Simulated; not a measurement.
# As2PtS2 (heterobilayer): band gap by G0W0 on PBE, part 2 of 3

Aim: the quasiparticle gap of As2PtS2 (heterobilayer), starting from PBE.

PBE, then G0W0 on it, plane waves, PAW. Known limits of the many-body steps: not at the basis limit; coarse mesh for a sheet; no spin polarisation; d states lean on the start; no spin-orbit coupling.

So far: Starting point; Relaxation.

## 3. The PBE band structure

The cheap functional maps the bands first; the places of the edges decide which points the dearer methods must see.

This step: DFT, PBE, plane waves, PAW; PAW set soft_1.

The cell differs from the one that the last finished run ended in (c 41.300 → 35.100 Å).

Contents of input.yaml:

```yaml
crystal:
  lattice:
    - [3.6008887354, 0.0, 0.0]
    - [-1.8004443677, 3.1184611211, 0.0]
    - [0.0, 0.0, 35.1]
  atoms:
    - { symbol: Pt, position: [0.0, 0.0, 0.4502861351] }
    - { symbol: S, position: [0.3333333333, 0.6666666667, 0.4844125448] }
    - { symbol: S, position: [0.6666666667, 0.3333333333, 0.4152999303] }
    - { symbol: As, position: [0.0, 0.0, 0.5847000697] }
    - { symbol: As, position: [0.6666666667, 0.3333333333, 0.545929321] }
  periodic: [true, true, false]
kpoints:
  mp_grid: { grid: [6, 6, 1] }
  band_path:
    path:
      - [0, 0, 0]
      - [0.5, 0, 0]
      - [0.3333333333333, 0.3333333333333, 0]
      - [0, 0, 0]
    npoints: 10
hamiltonian:
  xc: pbe
  pseudopotentials: { kind: paw, paw: { folder: soft_1 } }
scf:
  occupations: { method: fermi_dirac, width: 0.02 }
  n_extra_bands: 5
output:
  eigenvalues: true
  forces: true
  stress: true
  write_density: true
  write_potential: true
  elf: true
  volumetric_format: npy
```

On the command line:

```bash
$ dft run input.yaml --threads 4 --pin off --max-ram 17510MiB --backend cpu --events-out ev --progress --plain --runs-dir out
```

Numbers of over 12 decimals in the logs are rounded to 6 here.

The log of the run:

```text
[...]
Crystal: 5 atoms, lattice volume = 394.146 Å³
Basis set: ecut = 420 eV, 7593 PW (Γ), exchange–correlation on 50×50×480 points (8 copies of the dense FFT grid, shifted against one another)
Bands: 35, of which v1, the nominal top of the filled ones, is band 30 counted from 1 (29 counted from 0)
Symmetry: 6 space group operations
[...]
k-points: 7 of 36 (time reversal used)
[...]
SCF iter   1: F=—  HF=-24043.421630 eV  |F-HF|=—  |Δ(HF+E_count)|=         —  Δρ=3.92e-2  dr2=8.00e0  ethr=3.10e-3  ⟨swp⟩=15.4  Hψ=1652  notcnv=0
[...]
SCF iter  11: F=-24042.094399 eV  HF=-24042.094399 eV  |F-HF|=6.27e-8  |Δ(HF+E_count)|=   1.14e-7  Δρ=2.31e-6  dr2=8.51e-8  ethr=1.67e-10  ⟨swp⟩=21.9  Hψ=2945  notcnv=0
SCF 1 converged in 11 iterations: F = -24042.094399 eV  dr2 = 8.51e-8
[...]
NSCF: frozen V_eff on 31 k-points
WARN: The input density's exchange-correlation potential varies sharply where the density is thin. Do not read a vacuum level from v_tot or v_xc, or from such a field of the output density. On a cell that repeats whose density bears no net charge and no dipole along the vacuum's axis use v_es (v_loc + v_h of the components); under efield.dipole_correction with no amplitude use v_es + v_field, which holds any external [...]
SCF converged after 11 iterations
Free energy (F): -24042.094399 eV
[...]
Internal energy: -24042.094399 eV  (E = F + TS)
E sigma→0 (E₀):  -24042.094399 eV
Entropy (-TS):   -0.000000 eV (-0.000 meV/atom)
Fermi energy:    -4.655196 eV
[...]
--- Forces (eV/Å), atoms counted from 1 ---
  atom   1  Pt     0.00000000     0.00000000    -0.10596496
  atom   2  S     -0.00000000     0.00000000    -0.02653838
  atom   3  S      0.00000000     0.00000000    -0.10704593
  atom   4  As     0.00000000    -0.00000000     0.13399602
  atom   5  As     0.00000000     0.00000000     0.10566921
  max |Σ_I F_I| component: 1.16e-4 eV/Å
--- 2D stress c σ (N/m, compression-positive) ---
        2.491872       0.000000       0.000000
        0.000000       2.491872       0.000000
        0.000000       0.000000       0.000000
  P = ½ c Tr σ = 2.4919 N/m
--- Band table (eV; the first three rows and the last of 7) ---
  k-point 0: bands = [... 26 lower, -6.6893, -5.7727, -5.7727, -4.9104, -3.2979, -3.2979, -3.2018, -2.0445, ... 1 higher]
  k-point 1: bands = [... 26 lower, -6.7559, -6.3607, -6.2812, -5.2413, -3.8459, -3.5474, -2.9491, -1.4592, ... 1 higher]
  k-point 2: bands = [... 26 lower, -7.5228, -6.9794, -6.9365, -5.9173, -4.3599, -3.5964, -2.9439, -1.6359, ... 1 higher]
  k-point 6: bands = [... 26 lower, -7.9129, -7.3056, -7.0874, -6.7993, -4.3356, -3.8073, -2.5449, -1.1838, ... 1 higher]
```

The job ended after 8.9 s (4 threads of Arm Neoverse V1, shared host; peak memory 0.8 GiB).

In the SCF lines HF is the Harris–Foulkes energy and dr2 the Hartree energy of the density residual, in eV; the loop may stop once dr2 is under the threshold and the program's other checks hold. Hψ counts applications of the Hamiltonian.

This step gave:

```
filled bands                    : 30
gap                             : 0.3449 eV
valence top at                  : k = (0.033, 0.033, 0.000)
conduction bottom at            : k = (0.300, 0.000, 0.000)
least direct gap                : 0.9843 eV
cell height                     : 35.10 Å
thickness between outer atoms   : 5.946 Å
ionisation potential (top face) : 4.476 eV
electron affinity (top face)    : 4.131 eV
```

The gap is indirect, with the least direct gap 0.64 eV higher.

The electronic bands at the labelled points (eV, zero at the top of the highest nominally filled band):

| point | band 27 | band 28 | band 29 | band 30 | band 31 | band 32 | band 33 | band 34 |
| --- | --- | --- | --- | --- | --- | --- | --- | --- |
| Γ | -1.95 | -1.03 | -1.03 | -0.17 | 1.44 | 1.44 | 1.54 | 2.70 |
| halfway | -2.08 | -1.87 | -1.83 | -0.97 | 0.47 | 1.10 | 1.82 | 3.54 |
| M | -3.45 | -2.99 | -2.80 | -1.73 | 0.95 | 1.26 | 1.42 | 2.84 |
| halfway | -3.18 | -2.84 | -2.41 | -1.76 | 0.73 | 0.86 | 2.62 | 3.22 |
| K | -3.17 | -2.56 | -2.35 | -2.06 | 0.41 | 0.93 | 2.20 | 3.56 |
| halfway | -2.29 | -1.98 | -1.77 | -0.94 | 0.42 | 1.05 | 2.37 | 3.13 |
| Γ | -1.95 | -1.03 | -1.03 | -0.17 | 1.44 | 1.44 | 1.54 | 2.70 |

Valence density in the ca plane at fractional y = 0.333, with atoms of S and As within 0.2 Å of it. It is the smooth field of the valence electrons, not physical close to the nuclei.

Ten steps, logarithmic in the rise over the least value, from '0' (0 e/Å³) to '9' (31 e/Å³), each cell a mean:
```
00000000000000000011222111100001222111000000
00000000000000000123332110000012564210000000
00000000000000000123122100000014897210000000
00000000000000000123222100000013796210000000
00000000000000000012222110000012343110000000
00000000000000000001111111110001111111000000
00000000000000000000011222211000001111100000
00000000000000000000011222221100001111100000
00000000000000000000111221111000011111100000
```
Columns run along c (16.0 Å, from fractional 0.20 to 0.66 of the cell), rows up along a (3.6 Å). Atoms in or near the plane, at fractional coordinates: S at (0.42, 0.67), As at (0.55, 0.67).

ELF in the ca plane at fractional y = 0.333, with atoms of S and As within 0.2 Å of it. It is the smooth field of the valence electrons, not physical close to the nuclei.

Ten even steps from '0' (0.00) to '9' (0.93), each cell a mean:
```
00000000000000125788886322221136666654432100
00000000000000257998568520000377534542100000
00000000000001368996017620001587212442000000
00000000000001368997237520000477313542100000
00000000000000146898887421111257656653211000
00000000000000013466664223443224566655543200
00000000000000000012222334676311234556676420
00000000000000000000123334676410124556776421
00000000000000001234443223565212345556665310
```
Columns run along c (16.0 Å, from fractional 0.20 to 0.66 of the cell), rows up along a (3.6 Å). Atoms in or near the plane, at fractional coordinates: S at (0.42, 0.67), As at (0.55, 0.67).

## 4. The quasiparticle correction

Now the one-shot GW correction: screening in the RPA, then the self-energy of the levels asked for. This step takes PAW set soft_1 files.

This step: G0W0 on PBE, plane waves, PAW; PAW set soft_1.

input.yaml, the sections that differ from step 3:

```yaml
kpoints:
  mp_grid: { grid: [6, 6, 1] }
scf:
  occupations: { method: fixed }
  convergence: { dr2_threshold: 1.0e-10 }
gw:
  n_empty_bands: 581
  ecut_chi: 75.0
  qp_bands: [v2, c2]
  qp_kpoints: band_edges
  screening: { model: contour_deformation }
# crystal, hamiltonian: as in step 3
# output: removed
```

The log of the run:

```text
[...]
Crystal: 5 atoms, lattice volume = 394.146 Å³
Basis set: ecut = 420 eV, 7593 PW (Γ)
Bands: 36, of which v1, the nominal top of the filled ones, is band 30 counted from 1 (29 counted from 0)
Symmetry: 6 space group operations
[...]
k-points: 7 of 36 (time reversal used)
[...]
SCF iter   1: F=—  HF=-24043.414126 eV  |F-HF|=—  |Δ(HF+E_count)|=         —  Δρ=3.89e-2  dr2=7.88e0  ethr=3.10e-3  ⟨swp⟩=7.4  Hψ=1199  notcnv=0  defer=25
[...]
SCF iter  19: F=-24042.094437 eV  HF=-24042.094437 eV  |F-HF|=2.18e-11  |Δ(HF+E_count)|=  1.09e-11  Δρ=6.82e-8  dr2=3.64e-11  ethr=1.00e-12  ⟨swp⟩=22.7  Hψ=1558  notcnv=0
SCF 1 converged in 19 iterations: F = -24042.094437 eV  dr2 = 3.64e-11
[...]
G₀W₀ screening: q 1/7
[... further progress lines ...]
SCF converged after 19 iterations
Free energy (F): -24042.094437 eV
[...]
Internal energy: -24042.094437 eV  (E = F + TS)
E sigma→0 (E₀):  -24042.094437 eV
Fermi energy:    -4.910444 eV
[...]
--- Band table (eV; the first three rows and the last of 7) ---
  k-point 0: bands = [... 26 lower, -6.6892, -5.7728, -5.7728, -4.9104, -3.2979, -3.2979, -3.2019, -2.0446, ... 2 higher]
  k-point 1: bands = [... 26 lower, -6.7559, -6.3607, -6.2812, -5.2413, -3.8459, -3.5474, -2.9491, -1.4593 (-1.4593°), ... 2 higher]
  k-point 2: bands = [... 26 lower, -7.5228, -6.9795, -6.9365, -5.9174, -4.3599, -3.5963, -2.9439, -1.6359, ... 2 higher]
  k-point 6: bands = [... 26 lower, -7.9130, -7.3056, -7.0874, -6.7993, -4.3356, -3.8073, -2.5449, -1.1838, ... 2 higher]
  ° read free of the cell's end (the report's vacuum.weakly_bound_levels)
--- G₀W₀: contour deformation, 8 samples at zero and on the imaginary axis and 2 off it, 36 q-points, 581 empty bands' worth ---
  eigenvalues of the whole cell's RPA ε∞ on this k-mesh (on a slab, of 1 + 4πα/V) = 1.2243, 5.9355, 5.9355; static W/v taken at q = 0 is 0.360572
  bands read: the sum over 611 bands ends inside a degenerate multiplet in 1 slot, whose members it reads at an even weight; the widest, k=0: bands 611 to 612 (counted from 1) at 1/2 each
  gw.qp_kpoints: band_edges: 6 of 7 stored k-points solved, in 1 pass; an edge of the gap read off the rows below is read off those points alone
    valence top: of the k-points left out ik 3 came nearest to being solved in a further pass, in band 30 (counted from 1, as in the quasiparticle table): it holds the edge there only if its correction is more favourable than any solved in that band by at least 1.496 eV; those differ by 0.136 eV
    conduction bottom: of the k-points left out ik 3 came nearest to being solved in a further pass, in band 31 (counted from 1, as in the quasiparticle table): it holds the edge there only if its correction is more favourable than any solved in that band by at least 0.524 eV; those differ by 0.089 eV
    ik  band        ε_KS         Σx   Σc(E_QP)       V_xc       Z   E_QP_lin       E_QP  E_QP is
     0    29     -5.7728   -16.4495     1.0847   -15.0475  0.7266    -6.0934    -6.0901  root
     0    30     -4.9104   -14.4322     0.2057   -14.0362  0.7282    -5.1017    -5.1007  root
     0    31     -3.2979   -16.2901    -2.9293   -19.6936  0.6881    -2.8147    -2.8236  root
     0    32     -3.2979   -16.2901    -2.9293   -19.6936  0.6881    -2.8147    -2.8236  root
     1    29     -6.2812   -17.6914     1.5440   -15.8799  0.7140    -6.5508    -6.5488  root
     1    30     -5.2413   -17.2704     0.6459   -16.4999  0.7206    -5.3663    -5.3658  root
     1    31     -3.8459   -15.3361    -2.7358   -18.4571  0.7116    -3.4545    -3.4608  root
     1    32     -3.5474   -16.3816    -2.9653   -19.8363  0.6944    -3.0447    -3.0580  root
     2    29     -6.9365   -22.9412     3.1022   -19.6221  0.6778    -7.1558    -7.1534  root
     2    30     -5.9174   -16.1695     1.2101   -14.6990  0.7112    -6.1801    -6.1778  root
     2    31     -4.3599   -15.4362    -2.9365   -18.7986  0.7185    -3.9263    -3.9340  root
     2    32     -3.5963   -16.3028    -3.1147   -19.9126  0.6907    -3.0879    -3.1013  root
     4    29     -6.5110   -19.2669     2.1560   -16.8852  0.6904    -6.7389    -6.7367  root
     4    30     -5.6862   -17.9322     1.2018   -16.5520  0.7137    -5.8659    -5.8647  root
     4    31     -4.3202   -16.1524    -2.8707   -19.4818  0.7144    -3.8516    -3.8614  root
     4    32     -3.6900   -15.4640    -3.0223   -18.9198  0.7016    -3.2471    -3.2566  root
     5    29     -7.0875   -21.3546     2.8391   -18.2779  0.6752    -7.3266    -7.3251  root
     5    30     -6.2802   -19.4559     1.9683   -17.2667  0.7042    -6.5029    -6.5011  root
     5    31     -4.0804   -15.5411    -3.0597   -19.0457  0.7099    -3.6253    -3.6356  root
     5    32     -3.8115   -16.5261    -3.2233   -20.2349  0.6941    -3.3139    -3.3259  root
     6    29     -7.0874   -25.3198     3.5592   -21.5669  0.6927    -7.2801    -7.2811  root
     6    30     -6.7993   -23.8240     3.2433   -20.3775  0.6815    -7.0049    -7.0026  root
     6    31     -4.3356   -16.2256    -3.0280   -19.7267  0.7118    -3.8522    -3.8626  root
     6    32     -3.8073   -15.9404    -3.3166   -19.7327  0.7010    -3.3171    -3.3317  root
```

It took 12 min on 4 threads; peak memory 7.2 GiB.

Numbers from this step:

```
bands summed                                 : 611
plane waves in the screening matrix          : 631
q-points in the mesh                         : 36
G0W0 gap on the mesh                         : 1.167 eV
k of the valence top                         : 0, 0, 0
k of the conduction bottom                   : 0, 0.3333, 0
starting gap on the mesh                     : 0.5506 eV
Z at the valence top                         : 0.7282
Z at the conduction bottom                   : 0.7185
least direct G0W0 gap on the computed points : 1.905 eV
```

The gap on the mesh goes from 0.55 eV to 1.17 eV, a correction of +0.62 eV. Between the two edge states, bare exchange in place of the xc potential would open the gap by 3.76 eV, and correlation takes back 3.14 eV. The start differs from the 0.34 eV found before because this mesh misses an edge.

Limits: finite bands, cutoff and mesh; coarse mesh for a sheet; no spin polarisation; d states lean on the start; no spin-orbit coupling. v1 is the top filled band, c1 the lowest empty one. The levels before and after the correction (eV, zero at the valence-band top of each column):

|  | conduction bottom | valence top |
| --- | --- | --- |
| Kohn-Sham | 0.55 | 0.00 |
| G0W0 | 1.17 | 0.00 |

|  | level | occupation | energy (eV) |
| --- | --- | --- | --- |
| Kohn-Sham | Γ v2 | 2 | -0.862 |
| Kohn-Sham | Γ v1 | 2 | 0.000 |
| Kohn-Sham | Γ c1-c2 | 0 | 1.613 |
| Kohn-Sham | (0 0.333 0) v2 | 2 | -2.026 |
| Kohn-Sham | (0 0.333 0) v1 | 2 | -1.007 |
| Kohn-Sham | (0 0.333 0) c1 | 0 | 0.551 |
| Kohn-Sham | (0 0.333 0) c2 | 0 | 1.314 |
| G0W0 | Γ v2 | 2 | -0.989 |
| G0W0 | Γ v1 | 2 | 0.000 |
| G0W0 | Γ c1-c2 | 0 | 2.277 |
| G0W0 | (0 0.333 0) v2 | 2 | -2.053 |
| G0W0 | (0 0.333 0) v1 | 2 | -1.077 |
| G0W0 | (0 0.333 0) c1 | 0 | 1.167 |
| G0W0 | (0 0.333 0) c2 | 0 | 1.999 |

The parts of the quasiparticle energy at the two band edges (eV; QP = start + Σx + Σc − Vxc):

| run | edge | start | Σx | Σc | Vxc | Z | QP |
| --- | --- | --- | --- | --- | --- | --- | --- |
| G0W0 | valence top | -4.91 | -14.43 | 0.21 | -14.04 | 0.73 | -5.10 |
| G0W0 | conduction bottom | -4.36 | -15.44 | -2.94 | -18.80 | 0.72 | -3.93 |

(Continued in part 3 of 3.)

[Paths, hosts, dates, memory and timing lines, banners, echoed tables and standing remarks are left out of the program output.]

[Logs are printed without paths, hosts, clocks, repeated set-up lines and the standing remarks that a program may print on its own settings, such as how far it seeks lower states.]

[Runs of the session that timed out or met a known fault of the program may be left out.]

[Cells called generated may have been cut or substituted from an entry of the Crystallography Open Database or the Materials Project.]

[Hosts, paths, dates, database ids (printed as entryN), source tags and the programs' standing remarks are cut or masked in the printed files.]
